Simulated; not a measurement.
## pyrazine, between Au atomic chains under bias

Aim: the current at finite bias, with the potential solved under it.

Program: an electronic-structure code. Level of theory: DFT PBE, plane waves, PAW; relaxation of a junction, electrodes held but for their tips, in the first sound run; inputs show where later runs differ. Results are calculated unless marked as measured.

### Step 1. The structure

The cell holds 42 atoms: 32 Au, 2 N, 4 C and 4 H. Cell: a = 9.630 Å, b = 6.000 Å, c = 99.265 Å, α = 90.0°, β = 90.0°, γ = 90.0°. Electrodes: Au atomic chain; the apex atoms were set 7.265 Å apart; the free molecule is c1cnccn1. Regions: lower lead, 16 atoms (16 Au); bridge, 10 atoms (2 N, 4 C and 4 H); upper lead, 16 atoms (16 Au). Vacuum lies along a, b and c.

### Step 2. Relaxing the junction

The bridge and the electrodes' tips relax, while 28 atoms stay at the lead's spacing, so that the ends still repeat as a lead. The cutoff is set under the files' recommended one to save time.

The input, input.yaml:

```yaml
crystal:
  lattice:
    - [9.63, 0.0, 0.0]
    - [0.0, 6.0, 0.0]
    - [0.0, 0.0, 99.2654495922]
  atoms:
    - { symbol: Au, position: [0.500000019, 0.499983585, 0.0] }
    - { symbol: Au, position: [0.500000019, 0.499983585, 0.026192396] }
    - { symbol: Au, position: [0.500000019, 0.499983585, 0.052384793] }
    - { symbol: Au, position: [0.500000019, 0.499983585, 0.078577189] }
    - { symbol: Au, position: [0.500000019, 0.499983585, 0.104769585] }
    - { symbol: Au, position: [0.500000019, 0.499983585, 0.130961982] }
    - { symbol: Au, position: [0.500000019, 0.499983585, 0.157154378] }
    - { symbol: Au, position: [0.500000019, 0.499983585, 0.183346774] }
    - { symbol: Au, position: [0.500000019, 0.499983585, 0.209539171] }
    - { symbol: Au, position: [0.500000019, 0.499983585, 0.235731567] }
    - { symbol: Au, position: [0.500000019, 0.499983585, 0.261923964] }
    - { symbol: Au, position: [0.500000019, 0.499983585, 0.28811636] }
    - { symbol: Au, position: [0.500000019, 0.499983585, 0.314308756] }
    - { symbol: Au, position: [0.500000019, 0.499983585, 0.340501153] }
    - { symbol: Au, position: [0.500000019, 0.499983585, 0.366693549] }
    - { symbol: Au, position: [0.500000019, 0.499983585, 0.392885945] }
    - { symbol: "N", position: [0.500000015, 0.499998373, 0.415198845] }
    - { symbol: C, position: [0.392576879, 0.5000031, 0.422504746] }
    - { symbol: C, position: [0.392577013, 0.500002917, 0.436459271] }
    - { symbol: "N", position: [0.500000091, 0.499998741, 0.443765175] }
    - { symbol: C, position: [0.607423234, 0.500004491, 0.436459278] }
    - { symbol: C, position: [0.607423141, 0.500003331, 0.422504746] }
    - { symbol: H, position: [0.305669169, 0.500016415, 0.41679501] }
    - { symbol: H, position: [0.305669327, 0.50001554, 0.442168954] }
    - { symbol: H, position: [0.694330504, 0.500016051, 0.442169062] }
    - { symbol: H, position: [0.694330831, 0.500014908, 0.416795043] }
    - { symbol: Au, position: [0.500000019, 0.499983585, 0.466078074] }
    - { symbol: Au, position: [0.500000019, 0.499983585, 0.492270471] }
    - { symbol: Au, position: [0.500000019, 0.499983585, 0.518462867] }
    - { symbol: Au, position: [0.500000019, 0.499983585, 0.544655263] }
    - { symbol: Au, position: [0.500000019, 0.499983585, 0.57084766] }
    - { symbol: Au, position: [0.500000019, 0.499983585, 0.597040056] }
    - { symbol: Au, position: [0.500000019, 0.499983585, 0.623232452] }
    - { symbol: Au, position: [0.500000019, 0.499983585, 0.649424849] }
    - { symbol: Au, position: [0.500000019, 0.499983585, 0.675617245] }
    - { symbol: Au, position: [0.500000019, 0.499983585, 0.701809642] }
    - { symbol: Au, position: [0.500000019, 0.499983585, 0.728002038] }
    - { symbol: Au, position: [0.500000019, 0.499983585, 0.754194434] }
    - { symbol: Au, position: [0.500000019, 0.499983585, 0.780386831] }
    - { symbol: Au, position: [0.500000019, 0.499983585, 0.806579227] }
    - { symbol: Au, position: [0.500000019, 0.499983585, 0.832771623] }
    - { symbol: Au, position: [0.500000019, 0.499983585, 0.85896402] }
kpoints:
  mp_grid: { grid: [1, 1, 1] }
scf:
  occupations: { method: fermi_dirac, width: 0.1 }
hamiltonian:
  xc: pbe
relax:
  constraints:
    - { sites: [0, 1, 2, 3, 4, 5, 6, 7, 8, 9, 10, 11, 12, 13, 28, 29, 30, 31, 32, 33, 34, 35, 36, 37, 38, 39, 40, 41] }
  f_tol: 0.07
  max_steps: 30
basis:
  ecutwfc: "340 eV"
```

Launch:

```console
$ dft run input.yaml --threads 8 --pin off --max-ram 16384MiB --backend cpu --events-out ev --progress --plain --runs-dir out
```

Numbers of over 12 decimals in the logs are rounded to 6 here.

The program printed:

```text
Warning: the atoms were moved onto the symmetric positions of the space group found under crystal.symmetry.tolerance 1.0e-5 (fractional; no operation is sought that the atoms, as they stand in a round, miss by more than twice it, and no atom is moved by as much as it), and the run uses the moved positions. Before a round's move an operation carried an atom to 1.13e-5 Å from where it should land, the largest such dist [...]
Warning: at least one further symmetry operation maps every atom of the structure, as the run holds it, onto an atom to within 5.30e-5 (fractional), and is not used: no operation is sought that the atoms, as the run holds them, miss by more than 2.00e-5, twice crystal.symmetry.tolerance (1.0e-5). The run uses 4 unitary operations. The run imposes no operation that its atoms and lattice do not hold. Figures that only  [...]
Warning: basis.ecutwfc = 340 eV is below the records' recommended 420 eV, and the density's cutoff is lower with it unless basis.ecutrho_ratio is high enough to keep the records' density cutoff: compare with a run at a higher cutoff
Engine: dft, aarch64-unknown-linux-gnu
Pseudopotentials: kind: paw
Pseudopotential: Au, paw, valence charge 19, recommended cutoff 420 eV (normal), Au.paw
Pseudopotential: N, paw, valence charge 5, recommended cutoff 420 eV (normal), N.paw
Pseudopotential: C, paw, valence charge 4, recommended cutoff 420 eV (normal), C.paw
Pseudopotential: H, paw, valence charge 1, recommended cutoff 420 eV (normal), H.paw
Functional definition: PBE
  parameter kappa = 0.804
  parameter beta = 0.066725
  exchange = pbe_x(kappa = kappa, mu = beta*pi^2/3)
  correlation = pbe_c(beta = beta)
Crystal: 42 atoms, lattice volume = 5735.558 Å³
Basis set: ecut = 340 eV, 81353 PW (Γ), exchange–correlation on 120×80×1200 points (8 copies of the dense FFT grid, shifted against one another)
Bands: 383, of which v1, the nominal top of the filled ones, is band 319 counted from 1 (318 counted from 0)
Symmetry: 4 space group operations
Space group: Pmm2 (ITA 25), of the structure as read, at distance tolerance 1.8e-4 Å
k-points: 1
Non-local potential: Au, projectors of the file, l = 0: 3, l = 1: 2, l = 2: 2, l = 3: 1
Non-local potential: N, projectors of the file, l = 0: 2, l = 1: 2, l = 2: 1
Non-local potential: C, projectors of the file, l = 0: 2, l = 1: 2, l = 2: 1
Non-local potential: H, projectors of the file, l = 0: 2, l = 1: 1
PAW form: soft (Blöchl's): semilocal exchange-correlation on the pseudo side does not see the compensation charge
PAW one-centre angular grid: Au, 590 points (default); XC on 64 Gauss nodes
PAW one-centre angular grid: N, 110 points (default); XC on 64 Gauss nodes
PAW one-centre angular grid: C, 110 points (default); XC on 64 Gauss nodes
PAW one-centre angular grid: H, 110 points (default); XC on 64 Gauss nodes
Initial density: superposition of atomic densities (neutral atoms: chi_scale 0, normalization atom), corrected by the library's trained network
Initial wavefunctions: pseudopotential atomic-orbital guess
Functional: x = pbe(κ = 0.804, μ = 0.219515), c = pbe(β = 0.066725)
SCF iter   1: F=—  HF=-422565.832018 eV  |F-HF|=—  |Δ(HF+E_count)|=         —  Δρ=3.46e-3  dr2=1.27e1  ethr=1.77e-3  ⟨swp⟩=9.0  Hψ=1726  notcnv=0  defer=10
preconditioner: auto → LDOS  [insulator: Δε(μ)=0.340 eV  Ē_g=6.519 eV  σ=0.100 eV  W_gap=0.51  n_scr=644 (ndim 8)  ℏωp=9.5 eV  f_vac=0.750  D(μ)=33.66/eV (n_scr^D=82)  ε∞_Penn≈3.1  β→1.0]
SCF iter   2: F=—  HF=-422565.289350 eV  |F-HF|=—  |Δ(HF+E_count)|=   5.43e-1  Δρ=2.50e-3  dr2=6.47e-1  ethr=1.77e-3  ⟨swp⟩=3.0  Hψ=645  notcnv=0  defer=49
SCF iter   3: F=—  HF=-422565.334735 eV  |F-HF|=—  |Δ(HF+E_count)|=   4.54e-2  Δρ=2.34e-3  dr2=5.20e-1  ethr=1.01e-4  ⟨swp⟩=3.0  Hψ=983  notcnv=0  defer=45
SCF iter   4: F=—  HF=-422565.220355 eV  |F-HF|=—  |Δ(HF+E_count)|=   1.14e-1  Δρ=4.21e-4  dr2=3.93e-2  ethr=8.15e-5  ⟨swp⟩=2.0  Hψ=738  notcnv=0  defer=45
SCF iter   5: F=—  HF=-422565.221837 eV  |F-HF|=—  |Δ(HF+E_count)|=   1.48e-3  Δρ=2.26e-4  dr2=9.34e-3  ethr=6.16e-6  ⟨swp⟩=2.0  Hψ=531  notcnv=0  defer=45
SCF iter   6: F=—  HF=-422565.222109 eV  |F-HF|=—  |Δ(HF+E_count)|=   2.72e-4  Δρ=1.12e-4  dr2=2.04e-3  ethr=1.46e-6  ⟨swp⟩=2.0  Hψ=571  notcnv=0  defer=45
SCF iter   7: F=—  HF=-422565.222207 eV  |F-HF|=—  |Δ(HF+E_count)|=   9.79e-5  Δρ=6.66e-5  dr2=5.70e-4  ethr=3.20e-7  ⟨swp⟩=2.0  Hψ=399  notcnv=0  defer=45
SCF iter   8: F=—  HF=-422565.222362 eV  |F-HF|=—  |Δ(HF+E_count)|=   1.55e-4  Δρ=3.29e-5  dr2=1.41e-4  ethr=8.94e-8  ⟨swp⟩=2.0  Hψ=413  notcnv=0  defer=45
SCF iter   9: F=-422565.222368 eV  HF=-422565.222375 eV  |F-HF|=7.02e-6  |Δ(HF+E_count)|=   1.29e-5  Δρ=1.15e-5  dr2=1.88e-5  ethr=1.57e-8  ⟨swp⟩=3.0  Hψ=1207  notcnv=0
SCF 1 converged in 9 iterations: F = -422565.222368 eV  dr2 = 1.88e-5
  greatest PAW one-centre occupation: 1.001 electrons in one spin orbital (limit 2), on the Au atom at site 26 (counted from 0), in its partial waves of l = 0
relax step   1: F+E_penalty+E_count = -422565.22236758 eV  Δ(F+E_penalty+E_count) = +0.000e0 eV  max|allowed force component| = 3.761e0 eV/Å  Δτ_max = 0.0000 Å  (9 SCF iters, dr2 threshold 1.00e-4 eV, accepted)
Initial density: handed on by an earlier stage of this run
Initial wavefunctions: those handed on with the density
iter 1 solved again at ethr=1.24e-4 eV; its pass at ethr=3.10e-3 eV (dr2=7.93e-1 eV) is discarded
SCF iter   1: F=—  HF=-422567.219509 eV  |F-HF|=—  |Δ(HF+E_count)|=         —  Δρ=4.49e-3  dr2=7.85e-1  ethr=1.24e-4  ⟨swp⟩=1.0  Hψ=1513  notcnv=0  defer=33
preconditioner: auto → LDOS  [insulator: Δε(μ)=0.352 eV  Ē_g=6.362 eV  σ=0.100 eV  W_gap=0.62  n_scr=644 (ndim 8)  ℏωp=9.5 eV  f_vac=0.747  D(μ)=37.15/eV (n_scr^D=106)  ε∞_Penn≈3.2  β→1.0]
SCF iter   2: F=—  HF=-422567.207042 eV  |F-HF|=—  |Δ(HF+E_count)|=   1.25e-2  Δρ=2.66e-3  dr2=7.35e-1  ethr=1.23e-4  ⟨swp⟩=3.0  Hψ=762  notcnv=0  defer=33
SCF iter   3: F=—  HF=-422567.026021 eV  |F-HF|=—  |Δ(HF+E_count)|=   1.81e-1  Δρ=3.62e-4  dr2=1.36e-2  ethr=1.15e-4  ⟨swp⟩=3.0  Hψ=658  notcnv=0  defer=37
SCF iter   4: F=—  HF=-422567.025667 eV  |F-HF|=—  |Δ(HF+E_count)|=   3.54e-4  Δρ=1.89e-4  dr2=4.88e-3  ethr=2.13e-6  ⟨swp⟩=3.0  Hψ=644  notcnv=0  defer=37
SCF iter   5: F=—  HF=-422567.024964 eV  |F-HF|=—  |Δ(HF+E_count)|=   7.03e-4  Δρ=4.00e-5  dr2=4.16e-4  ethr=7.64e-7  ⟨swp⟩=2.0  Hψ=640  notcnv=0  defer=35
SCF iter   6: F=—  HF=-422567.024974 eV  |F-HF|=—  |Δ(HF+E_count)|=   1.02e-5  Δρ=1.89e-5  dr2=1.22e-4  ethr=6.52e-8  ⟨swp⟩=2.0  Hψ=412  notcnv=0  defer=35
[...]
SCF iter   1: F=—  HF=-422567.273635 eV  |F-HF|=—  |Δ(HF+E_count)|=         —  Δρ=2.09e-4  dr2=2.58e-3  ethr=1.25e-5  ⟨swp⟩=2.0  Hψ=657  notcnv=0  defer=37
preconditioner: auto → LDOS  [insulator: Δε(μ)=0.350 eV  Ē_g=6.353 eV  σ=0.100 eV  W_gap=0.62  n_scr=644 (ndim 8)  ℏωp=9.5 eV  f_vac=0.747  D(μ)=37.39/eV (n_scr^D=106)  ε∞_Penn≈3.3  β→1.0]
SCF iter   2: F=—  HF=-422567.273941 eV  |F-HF|=—  |Δ(HF+E_count)|=   3.05e-4  Δρ=1.49e-4  dr2=2.67e-3  ethr=4.04e-7  ⟨swp⟩=3.0  Hψ=746  notcnv=0  defer=37
SCF iter   3: F=—  HF=-422567.273448 eV  |F-HF|=—  |Δ(HF+E_count)|=   4.93e-4  Δρ=4.75e-5  dr2=3.16e-4  ethr=4.04e-7  ⟨swp⟩=3.0  Hψ=628  notcnv=0  defer=37
SCF iter   4: F=—  HF=-422567.273266 eV  |F-HF|=—  |Δ(HF+E_count)|=   1.82e-4  Δρ=1.13e-5  dr2=2.24e-5  ethr=4.95e-8  ⟨swp⟩=2.0  Hψ=627  notcnv=0  defer=37
SCF iter   5: F=—  HF=-422567.272880 eV  |F-HF|=—  |Δ(HF+E_count)|=   3.86e-4  Δρ=3.48e-6  dr2=1.88e-6  ethr=3.52e-9  ⟨swp⟩=3.0  Hψ=596  notcnv=0  defer=37
SCF iter   6: F=—  HF=-422567.272881 eV  |F-HF|=—  |Δ(HF+E_count)|=   5.01e-7  Δρ=1.74e-6  dr2=6.12e-7  ethr=2.94e-10  ⟨swp⟩=2.0  Hψ=528  notcnv=0  defer=37
SCF iter   7: F=—  HF=-422567.272881 eV  |F-HF|=—  |Δ(HF+E_count)|=   2.46e-7  Δρ=1.10e-6  dr2=2.04e-7  ethr=9.59e-11  ⟨swp⟩=2.0  Hψ=530  notcnv=0  defer=37
SCF iter   8: F=-422567.272881 eV  HF=-422567.272881 eV  |F-HF|=1.69e-9  |Δ(HF+E_count)|=   1.43e-7  Δρ=5.72e-7  dr2=5.56e-8  ethr=1.57e-11  ⟨swp⟩=4.0  Hψ=1087  notcnv=0
SCF 4 converged in 8 iterations: F = -422567.272881 eV  dr2 = 5.56e-8
relax step   4: F+E_penalty+E_count = -422567.27288107 eV  Δ(F+E_penalty+E_count) = -4.131e-3 eV  max|allowed force component| = 2.802e-2 eV/Å  Δτ_max = 0.0175 Å  (8 SCF iters, accepted)
SCF converged after 8 iterations
Free energy (F): -422567.272881 eV
Harris-Foulkes:  -422567.272881 eV  (|F-HF|=1.69e-9)
Internal energy: -422565.928577 eV  (E = F + TS)
E sigma→0 (E₀):  -422566.600729 eV
Entropy (-TS):   -1.344304 eV (-32.007 meV/atom)
Fermi energy:    -3.617274 eV
--- Per-component energies (eV) ---
  E_band       = -20198.805226
  E_kinetic    = 20058.788670
  E_local      = -328676.750377  (includes V_loc(G=0)·N_el)
  E_nonlocal   = 2598.131172
  E_hartree    = 153334.575809
  E_xc         = -7574.053593
  E_vxc        = -9138.146202  (∫ρ·V_xc dr)
  E_paw        = -311302.987865  (= ΣΔE_a)
  E_vpaw       = -11710.098616  (= ΣTr[D̂ρ^β])
  E_aug_tail   = 0.110839  (compensation charges beyond the density's cutoff)
  E_ewald      = 48996.256769
  E_smearing   = -1.344304  (= −TS)
  E_closure    = -0.000000  (closes the sum)
  Σ components = -422567.272881   (vs F -422567.272881, Δ=0.00e0)
--- Forces (eV/Å), atoms counted from 1 ---
  atom   1  Au     0.00000000     0.00000002     0.47607222
  atom   2  Au     0.00000000     0.00000003    -0.42110208
  atom   3  Au    -0.00000000    -0.00000003     0.11476044
  atom   4  Au     0.00000000    -0.00000007    -0.02024774
  atom   5  Au    -0.00000000     0.00000008    -0.01150746
  atom   6  Au     0.00000000     0.00000002     0.02654235
  atom   7  Au     0.00000000    -0.00000015    -0.03853166
  atom   8  Au     0.00000000    -0.00000018     0.04020358
  atom   9  Au     0.00000000     0.00000023    -0.03379722
  atom  10  Au    -0.00000000     0.00000064     0.02592002
  atom  11  Au     0.00000000    -0.00000063    -0.00437955
  atom  12  Au     0.00000000    -0.00000303    -0.05413155
  atom  13  Au     0.00000000     0.00000173     0.10357308
  atom  14  Au     0.00000000     0.00001824     0.16718019
  atom  15  Au    -0.00000000    -0.00001966     0.00468543
  atom  16  Au     0.00000000     0.00000544     0.01400909
  atom  17  N      0.00000000    -0.00001854    -0.02802434
  atom  18  C      0.00982405     0.00002983    -0.01148827
  atom  19  C      0.00982405     0.00002983     0.01148827
  atom  20  N      0.00000000    -0.00001854     0.02802434
  atom  21  C     -0.00982405     0.00002983     0.01148827
  atom  22  C     -0.00982405     0.00002983    -0.01148827
  atom  23  H      0.00231338    -0.00002208     0.01441415
  atom  24  H      0.00231338    -0.00002208    -0.01441415
  atom  25  H     -0.00231338    -0.00002208    -0.01441415
  atom  26  H     -0.00231338    -0.00002208     0.01441415
  atom  27  Au    -0.00000000     0.00000544    -0.01400909
  atom  28  Au     0.00000000    -0.00001966    -0.00468543
  atom  29  Au     0.00000000     0.00001824    -0.16718019
  atom  30  Au    -0.00000000     0.00000173    -0.10357308
  atom  31  Au     0.00000000    -0.00000303     0.05413155
  atom  32  Au     0.00000000    -0.00000063     0.00437955
  atom  33  Au     0.00000000     0.00000064    -0.02592002
  atom  34  Au     0.00000000     0.00000023     0.03379722
  atom  35  Au    -0.00000000    -0.00000018    -0.04020358
  atom  36  Au     0.00000000    -0.00000015     0.03853166
  atom  37  Au     0.00000000     0.00000002    -0.02654235
  atom  38  Au    -0.00000000     0.00000008     0.01150746
  atom  39  Au     0.00000000    -0.00000007     0.02024774
  atom  40  Au     0.00000000    -0.00000003    -0.11476044
  atom  41  Au     0.00000000     0.00000003     0.42110208
  atom  42  Au     0.00000000     0.00000002    -0.47607222
  max |Σ_I F_I| component: 6.97e-7 eV/Å
--- Relaxed structure (4 steps of the walk, 4 accepted, 0 SCFs on fresh bases) ---
  F+E_penalty+E_count = -422567.27288107 eV   max|allowed force component| = 2.802e-2 eV/Å
  atoms:
    - { symbol: Au, position: [0.5, 0.499984, 5.714285370115683e-10] }
    - { symbol: Au, position: [0.5, 0.499984, 0.026192] }
    - { symbol: Au, position: [0.5, 0.499984, 0.052385] }
    - { symbol: Au, position: [0.5, 0.499984, 0.078577] }
    - { symbol: Au, position: [0.5, 0.499984, 0.104770] }
    - { symbol: Au, position: [0.5, 0.499984, 0.130962] }
    - { symbol: Au, position: [0.5, 0.499984, 0.157154] }
    - { symbol: Au, position: [0.5, 0.499984, 0.183347] }
    - { symbol: Au, position: [0.5, 0.499984, 0.209539] }
    - { symbol: Au, position: [0.5, 0.499984, 0.235732] }
    - { symbol: Au, position: [0.5, 0.499984, 0.261924] }
    - { symbol: Au, position: [0.5, 0.499984, 0.288116] }
    - { symbol: Au, position: [0.5, 0.499984, 0.314309] }
    - { symbol: Au, position: [0.5, 0.499984, 0.340501] }
    - { symbol: Au, position: [0.5, 0.499986, 0.367894] }
    - { symbol: Au, position: [0.5, 0.499997, 0.393690] }
    - { symbol: N, position: [0.5, 0.500001, 0.415229] }
    - { symbol: C, position: [0.380847, 0.500001, 0.422483] }
    - { symbol: C, position: [0.380847, 0.500001, 0.436481] }
    - { symbol: N, position: [0.5, 0.500001, 0.443735] }
    - { symbol: C, position: [0.619153, 0.500001, 0.436481] }
    - { symbol: C, position: [0.619153, 0.500001, 0.422483] }
    - { symbol: H, position: [0.283981, 0.500003, 0.416791] }
    - { symbol: H, position: [0.283981, 0.500003, 0.442173] }
    - { symbol: H, position: [0.716019, 0.500003, 0.442173] }
    - { symbol: H, position: [0.716019, 0.500003, 0.416791] }
    - { symbol: Au, position: [0.5, 0.499997, 0.465274] }
    - { symbol: Au, position: [0.5, 0.499986, 0.491070] }
    - { symbol: Au, position: [0.5, 0.499984, 0.518463] }
    - { symbol: Au, position: [0.5, 0.499984, 0.544655] }
    - { symbol: Au, position: [0.5, 0.499984, 0.570848] }
    - { symbol: Au, position: [0.5, 0.499984, 0.597040] }
    - { symbol: Au, position: [0.5, 0.499984, 0.623232] }
    - { symbol: Au, position: [0.5, 0.499984, 0.649425] }
    - { symbol: Au, position: [0.5, 0.499984, 0.675617] }
    - { symbol: Au, position: [0.5, 0.499984, 0.701810] }
    - { symbol: Au, position: [0.5, 0.499984, 0.728002] }
    - { symbol: Au, position: [0.5, 0.499984, 0.754194] }
    - { symbol: Au, position: [0.5, 0.499984, 0.780387] }
    - { symbol: Au, position: [0.5, 0.499984, 0.806579] }
    - { symbol: Au, position: [0.5, 0.499984, 0.832772] }
    - { symbol: Au, position: [0.5, 0.499984, 0.858964] }
```

Run time: 68 s. Hardware: 8 threads of Arm Neoverse V2, shared host; peak memory 4.5 GiB.

Step by step:

| step | energy less that of the first step (eV) | largest force component (eV/Å) |
| --- | --- | --- |
| 1 | 0.0000 | 3.7608 |
| 2 | -1.8026 | 0.9871 |
| 3 | -2.0464 | 0.1864 |
| 4 | -2.0505 | 0.0280 |

Forces are held to the 4 operations that the run works with; a distortion that breaks them can't arise in this run.

The atoms that moved most (Å):

| atom | dx | dy | dz | length |
| --- | --- | --- | --- | --- |
| H25 | 0.209 | 0.000 | 0.000 | 0.209 |
| H24 | -0.209 | 0.000 | 0.000 | 0.209 |
| H26 | 0.209 | 0.000 | 0.000 | 0.209 |
| H23 | -0.209 | 0.000 | 0.000 | 0.209 |
| Au15 | 0.000 | 0.000 | 0.119 | 0.119 |
| Au28 | 0.000 | 0.000 | -0.119 | 0.119 |
| C19 | -0.113 | 0.000 | 0.002 | 0.113 |
| C18 | -0.113 | 0.000 | -0.002 | 0.113 |

Numbers from this step:

- energy at zero smearing: -422566.6007 eV

The largest force component on a free atom ends at 0.028 eV/Å, under the limit of 0.07. The apex atoms end 7.11 Å apart, and their nearest bridge atoms lie at 2.14 Å (Au–N) and 2.14 Å (Au–N).

[end of part 1 of 2]

[Logs are printed without paths, hosts, clocks, repeated set-up lines and the standing remarks that a program may print on its own settings, such as how far it seeks lower states.]

[Hosts, paths, dates, database ids (printed as entryN), source tags and the programs' standing remarks are cut or masked in the printed files.]
